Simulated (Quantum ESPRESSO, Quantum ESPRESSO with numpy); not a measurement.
## Carriers in ZnS (2H polytype, cell built by hand)

Aim: where do the bands of ZnS (2H polytype, cell built by hand) have their extrema, how heavy are electrons and holes, and what Seebeck coefficient follows?

Program: Quantum ESPRESSO 7.5. Level of theory: DFT PBEsol, scalar-relativistic, plane waves, GBRV ultrasoft pseudopotentials. Results are calculated unless marked as measured.

Most raw output is cut from this account.

### 1. Starting point

Symmetry: P6_3mc, No. 186, hexagonal system. The conventional cell has a = 3.823 Å, b = 3.823 Å, c = 6.243 Å, α = 90.00°, β = 90.00°, γ = 120.00°. Zn has 4 S at 2.34 Å nearest. Nearest to S lie 4 Zn at 2.34 Å. Farther neighbours and most contacts between anions are not listed.

### 2. A first look on a coarse mesh

A cheap first run: it tells metal from semiconductor and sets the mesh and the occupations of what follows.

Input file probe.in:

```
 &control
    calculation='scf',
    prefix='x',
    outdir='./tmp',
    pseudo_dir='./pseudo',
    tprnfor=.true.,
    tstress=.true.,
    verbosity='high',
 /
 &system
    ibrav=0,
    nat=4,
    ntyp=2,
    ecutwfc=45.0,
    ecutrho=270.0,
    occupations='smearing',
    smearing='gaussian',
    degauss=0.01,
 /
 &electrons
    conv_thr=1.0d-07,
    mixing_beta=0.7,
    electron_maxstep=100,
 /
ATOMIC_SPECIES
 Zn     65.3800  Zn.upf
 S      32.0600  S.upf
CELL_PARAMETERS angstrom
     3.823000000    0.000000000    0.000000000
    -1.911500000    3.310815000    0.000000000
     0.000000000    0.000000000    6.242933000
ATOMIC_POSITIONS crystal
 Zn     0.333333000   0.666667000   0.000000000
 Zn     0.666667000   0.333333000   0.500000000
 S      0.333333000   0.666667000   0.375000000
 S      0.666667000   0.333333000   0.875000000
K_POINTS automatic
 6 6 4 0 0 0
```

Started as:

```
OMP_NUM_THREADS=1 mpirun -n 4 pw.x -nk 4 -in probe.in > probe.out
```

Run time: 14 s. Hardware: 4 MPI ranks of Intel Xeon at 2.70GHz, shared host; peak memory 0.11 GiB.

This step gave:

```
free energy                  : -13207.6101 eV
energy per atom              : -3301.9025 eV
volume per atom              : 19.75 Å³
pressure                     : -2.248 GPa
gap on the ground-state mesh : 2.043 eV
```

The cell starts stretched (-2.2 GPa), and the mesh shows a gap of 2.04 eV.

### 3. Relaxing the structure

Band edges move by tens of meV for each per cent of volume, so cell and ions are relaxed before anything is read from the bands.

Input file relax.in:

```
 &control
    calculation='vc-relax',
    prefix='x',
    outdir='./tmp',
    pseudo_dir='./pseudo',
    tprnfor=.true.,
    tstress=.true.,
    forc_conv_thr=2.0d-05,
    etot_conv_thr=1.0d-07,
    nstep=40,
 /
 &system
    ibrav=0,
    nat=4,
    ntyp=2,
    ecutwfc=45.0,
    ecutrho=270.0,
    occupations='fixed',
    nbnd=28,
 /
 &electrons
    conv_thr=1.0d-11,
    mixing_beta=0.7,
    electron_maxstep=100,
 /
 &ions
 /
 &cell
    press_conv_thr=0.1,
 /
ATOMIC_SPECIES
 Zn     65.3800  Zn.upf
 S      32.0600  S.upf
CELL_PARAMETERS angstrom
     3.823000000    0.000000000    0.000000000
    -1.911500000    3.310815000    0.000000000
     0.000000000    0.000000000    6.242933000
ATOMIC_POSITIONS crystal
 Zn     0.333333000   0.666667000   0.000000000
 Zn     0.666667000   0.333333000   0.500000000
 S      0.333333000   0.666667000   0.375000000
 S      0.666667000   0.333333000   0.875000000
K_POINTS automatic
 9 9 4 0 0 0
```

Started as:

```
OMP_NUM_THREADS=1 mpirun -n 4 pw.x -nk 4 -in relax.in > relax.out
```

The job ended after 2.9 min (4 MPI ranks; peak memory 0.12 GiB; 12 min of CPU time).

Step by step:

| step | energy less that of the first step (eV) | largest force (eV/Å) | volume (Å³) |
| --- | --- | --- | --- |
| 1 | 0.0000 | 0.0079 | 79.02 |
| 2 | -0.0102 | 0.0002 | 78.13 |
| 3 | -0.0169 | 0.0130 | 76.83 |
| 4 | -0.0171 | 0.0133 | 76.64 |
| 5 | -0.0171 | 0.0117 | 76.63 |
| 6 | -0.0171 | 0.0101 | 76.63 |
| 7 | -0.0172 | 0.0079 | 76.63 |
| 8 | -0.0172 | 0.0046 | 76.64 |
| 9 | -0.0172 | 0.0001 | 76.65 |
| 10 | -0.0172 | 0.0001 | 76.65 |
| 11 | -0.0119 | 0.0001 | 76.65 |

| conventional cell, symmetrised | before | after | change |
| --- | --- | --- | --- |
| a (Å) | 3.823 | 3.778 | -1.2 % |
| b (Å) | 3.823 | 3.778 | -1.2 % |
| c (Å) | 6.243 | 6.201 | -0.7 % |
| volume (Å³/atom) | 19.75 | 19.16 | -3.0 % |

Final coordinates:

```xyz
4
Lattice="3.7779 0.0000 0.0000 -1.8889 3.2717 0.0000 0.0000 0.0000 6.2012" Properties=species:S:1:pos:R:3 pbc="T T T"
Zn    0.0000    2.1812    0.0027
Zn    1.8889    1.0906    3.1033
S     0.0000    2.1812    2.3228
S     1.8889    1.0906    5.4234
```

Numbers from this step:

```
free energy                  : -13207.6253 eV
energy per atom              : -3301.9063 eV
volume per atom              : 19.16 Å³
pressure                     : 0.04433 GPa
gap on the ground-state mesh : 2.164 eV
```

The relaxation ends with a largest force of 8.4e-5 eV/Å.

### 4. Ground state

The self-consistent density of the unstrained cell, on which its band runs build.

Input file scf.in:

```
 &control
    calculation='scf',
    prefix='x',
    outdir='./tmp',
    pseudo_dir='./pseudo',
    tprnfor=.true.,
    tstress=.true.,
 /
 &system
    ibrav=0,
    nat=4,
    ntyp=2,
    ecutwfc=45.0,
    ecutrho=270.0,
    occupations='fixed',
    nbnd=28,
 /
 &electrons
    conv_thr=1.0d-12,
    mixing_beta=0.7,
    electron_maxstep=100,
 /
ATOMIC_SPECIES
 Zn     65.3800  Zn.upf
 S      32.0600  S.upf
CELL_PARAMETERS angstrom
     3.777874312    0.000000000    0.000000000
    -1.888937156    3.271735126    0.000000000
     0.000000000    0.000000000    6.201230615
ATOMIC_POSITIONS crystal
 Zn     0.333333333   0.666666667   0.000432228
 Zn     0.666666667   0.333333333   0.500432228
 S      0.333333333   0.666666667   0.374567772
 S      0.666666667   0.333333333   0.874567772
K_POINTS automatic
 9 9 4 0 0 0
```

Started as:

```
OMP_NUM_THREADS=1 mpirun -n 4 pw.x -nk 4 -in scf.in > scf.out
```

Wall time 24 s (4 MPI ranks); peak memory 0.11 GiB; 96 s of CPU time.

Numbers from this step:

```yaml
pressure: 0.04533 GPa
gap_on_the_ground_state_mesh: 2.165 eV
```

At this level the gap is 2.16 eV on the k-mesh of the self-consistent run, which can miss the band edges.

### 5. Bands over the whole zone

A mesh of 18×18×8 points at fixed density shows where the extrema lie and feeds the interpolation.

nscf.in, as its differences from scf.in of step 4:

```diff
@@ -1,3 +1,4 @@
  &control
-    calculation='scf',
+  verbosity = 'high'
+    calculation='nscf',
     prefix='x',
@@ -5,6 +6,5 @@
     pseudo_dir='./pseudo',
-    tprnfor=.true.,
-    tstress=.true.,
  /
  &system
+  nbnd = 36
     ibrav=0,
@@ -15,5 +15,6 @@
     occupations='fixed',
-    nbnd=28,
  /
  &electrons
+  diago_full_acc = .true.
+  diago_thr_init = 1.0d-9
     conv_thr=1.0d-12,
@@ -35,2 +36,2 @@
 K_POINTS automatic
- 9 9 4 0 0 0
+ 18 18 8 0 0 0
```

Started as:

```
OMP_NUM_THREADS=1 mpirun -n 4 pw.x -nk 4 -in nscf.in > nscf.out
```

Run time: 48 s. Hardware: 4 MPI ranks; peak memory 0.09 GiB; 3.2 min of CPU time.

This step gave:

```yaml
gap_on_the_band_mesh: 2.165 eV
```

### 6. Bands along a path

Eigenvalues along a path through the zone show the dispersion between the points of the mesh.

A path through the symmetry points, for the eye.

bands.in, as its differences from nscf.in of step 5:

```diff
@@ -2,3 +2,3 @@
   verbosity = 'high'
-    calculation='nscf',
+    calculation='bands',
     prefix='x',
@@ -35,3 +35,12 @@
  S      0.666666667   0.333333333   0.874567772
-K_POINTS automatic
- 18 18 8 0 0 0
+K_POINTS crystal
+ 75
+   0.000000000  0.000000000  0.000000000 1
+   0.062500000  0.000000000  0.000000000 1
+   0.125000000  0.000000000  0.000000000 1
+   0.187500000  0.000000000  0.000000000 1
+   0.250000000  0.000000000  0.000000000 1
+   0.312500000  0.000000000  0.000000000 1
+   0.375000000  0.000000000  0.000000000 1
+   0.437500000  0.000000000  0.000000000 1
+      [... 67 more points cut here ...]
```

Started as:

```
OMP_NUM_THREADS=1 mpirun -n 4 pw.x -nk 4 -in bands.in > bands.out
```

Wall time 21 s (4 MPI ranks); peak memory 0.09 GiB.

The electronic bands at the labelled points (eV, zero at the Fermi or highest occupied level of the dense run; v1 is the highest filled band, c1 the lowest empty one):

| point | v4 | v3 | v2 | v1 | c1 | c2 | c3 | c4 |
| --- | --- | --- | --- | --- | --- | --- | --- | --- |
| Γ | -0.94 | -0.09 | 0.00 | 0.00 | 2.17 | 3.02 | 6.17 | 6.17 |
| halfway | -2.28 | -1.72 | -0.69 | -0.48 | 3.88 | 3.99 | 5.78 | 6.43 |
| M | -3.45 | -2.36 | -1.80 | -0.94 | 3.50 | 4.20 | 4.95 | 6.76 |
| halfway | -3.50 | -2.85 | -1.96 | -1.61 | 4.43 | 4.78 | 5.15 | 6.96 |
| K | -4.06 | -2.46 | -2.46 | -2.21 | 4.02 | 5.94 | 5.94 | 7.72 |
| halfway | -2.81 | -2.10 | -0.90 | -0.84 | 4.39 | 4.97 | 5.48 | 5.68 |
| Γ | -0.94 | -0.09 | 0.00 | 0.00 | 2.17 | 3.02 | 6.17 | 6.17 |
| halfway | -0.82 | -0.82 | -0.15 | -0.15 | 3.08 | 3.18 | 6.12 | 6.27 |
| A | -0.49 | -0.49 | -0.49 | -0.49 | 3.50 | 3.50 | 6.63 | 6.63 |
| halfway | -1.81 | -1.81 | -1.15 | -1.15 | 4.17 | 4.17 | 5.70 | 5.70 |
| L | -1.73 | -1.73 | -1.70 | -1.70 | 3.40 | 3.40 | 5.08 | 5.08 |
| halfway | -2.58 | -2.58 | -1.51 | -1.51 | 4.04 | 4.04 | 5.74 | 5.74 |
| H | -3.22 | -3.22 | -1.43 | -1.43 | 4.41 | 4.41 | 6.16 | 6.16 |
| halfway | -1.81 | -1.81 | -1.59 | -1.59 | 4.62 | 4.62 | 5.76 | 5.76 |
| A | -0.49 | -0.49 | -0.49 | -0.49 | 3.50 | 3.50 | 6.63 | 6.63 |
| jump to L | -1.73 | -1.73 | -1.70 | -1.70 | 3.40 | 3.40 | 5.08 | 5.08 |
| halfway | -2.77 | -2.17 | -1.50 | -1.18 | 3.34 | 3.65 | 5.60 | 5.85 |
| M | -3.45 | -2.36 | -1.80 | -0.94 | 3.50 | 4.20 | 4.95 | 6.76 |
| jump to H | -3.22 | -3.22 | -1.43 | -1.43 | 4.41 | 4.41 | 6.16 | 6.16 |
| halfway | -3.82 | -2.54 | -1.94 | -1.94 | 4.66 | 5.17 | 5.17 | 7.44 |
| K | -4.06 | -2.46 | -2.46 | -2.21 | 4.02 | 5.94 | 5.94 | 7.72 |

On this path the gap is direct, 2.17 eV, with the valence top at Γ and the conduction bottom at Γ.

### 7. Curvature at the band edges

The curvature is taken from levels at small steps around each extremum, in 13 directions and at two step lengths.

Changes to bands.in since step 6:

```diff
@@ -36,11 +36,11 @@
 K_POINTS crystal
- 75
+ 106
    0.000000000  0.000000000  0.000000000 1
-   0.062500000  0.000000000  0.000000000 1
-   0.125000000  0.000000000  0.000000000 1
-   0.187500000  0.000000000  0.000000000 1
-   0.250000000  0.000000000  0.000000000 1
-   0.312500000  0.000000000  0.000000000 1
-   0.375000000  0.000000000  0.000000000 1
-   0.437500000  0.000000000  0.000000000 1
-      [... 67 more points cut here ...]
+   0.004810139 -0.002405069  0.000000000 1
+   0.000000000  0.004165703  0.000000000 1
+   0.000000000  0.000000000  0.007895652 1
+   0.003401282  0.001244956  0.000000000 1
+   0.003401282 -0.004646237  0.000000000 1
+   0.003401282 -0.001700641  0.005583069 1
+   0.003401282 -0.001700641 -0.005583069 1
+      [... 98 more points cut here ...]
```

It took 32 s on 4 MPI ranks; peak memory 0.09 GiB.

Numbers from this step:

```yaml
gap: 2.165 eV
least_direct_gap_at_the_extrema: 2.165 eV
```

Principal masses from central differences at 0.008 and 0.03 1/Å; none where several bands meet, where no mass tensor could be fitted or where the gap at the point is too small for a parabola; 0.04 and 0.08 1/Å away from Γ, extrapolated to zero step, since the plane-wave count jumps with k. Band extrema:

| band | point | k1 | k2 | k3 | valleys in the zone | degeneracy | E - E_VBM (eV) | direct gap there (eV) | m1 (m_e) | m2 (m_e) | m3 (m_e) | DOS mass of one valley (m_e) | conductivity mass (m_e) | non-parabolicity (1/eV) |
| --- | --- | --- | --- | --- | --- | --- | --- | --- | --- | --- | --- | --- | --- | --- |
| conduction | Γ | 0 | 0 | 0 | 1 | 1 | 2.165 | 2.165 | 0.156 | 0.18 | 0.18 | 0.171 | 0.171 | - |
| valence | Γ | 0 | 0 | 0 | 1 | 2 | 0 | 2.165 | - | - | - | - | - | - |

Cartesian directions of the cell. Directional masses, by row:

| band | point | branch from the edge | offset from the edge (eV) | m along 100 (m_e) | m along 010 (m_e) | m along 001 (m_e) | m along 110 (m_e) | m along 101 (m_e) | m along 011 (m_e) | m along 111 (m_e) |
| --- | --- | --- | --- | --- | --- | --- | --- | --- | --- | --- |
| conduction | Γ | 1 | 0 | 0.18 | 0.18 | 0.156 | 0.18 | 0.167 | 0.167 | 0.171 |
| valence | Γ | 1 | 0 | 1.53 | 1.54 | 1.52 | 1.54 | 1.53 | 1.53 | 1.53 |
| valence | Γ | 2 | 0 | 0.172 | 0.172 | 1.52 | 0.172 | 0.31 | 0.31 | 0.244 |
| valence | Γ | 3 | 0.0905 | 1.3 | 1.3 | 0.142 | 1.3 | 0.256 | 0.256 | 0.35 |

Band alignment, in eV, zero at the valence-band maximum:

|  | energy (eV) |
| --- | --- |
| conduction Γ | 2.17 |
| valence Γ | 0.00 |
| valence Γ | 0.00 |
| valence Γ | -0.09 |

The refined gap is 2.165 eV, within a few meV of the value on the ground-state mesh.

### 8. Boltzmann transport at constant relaxation time

Boltzmann transport with one relaxation time: doping only moves the chemical potential, and τ drops out of the Seebeck and Hall coefficients.

This step: DFT PBEsol, scalar-relativistic, plane waves, GBRV ultrasoft pseudopotentials (Quantum ESPRESSO with numpy post-processing).

This step gave:

| Property | Result |
| --- | --- |
| hole density-of-states mass at 300 K | 1.71 m_e, all valleys |
| electron density-of-states mass at 300 K | 0.18 m_e, all valleys; rough where light |
| gap used | 2.165 eV |

(Part 1 of 2 ends here.)

[Launcher and loader lines and one remark on files are left out of these logs.]

[Logs are printed without paths, hosts, clocks, repeated set-up lines and the standing remarks that a program may print on its own settings, such as how far it seeks lower states.]

[Hosts, paths, dates, database ids (printed as entryN), source tags and the programs' standing remarks are cut or masked in the printed files.]
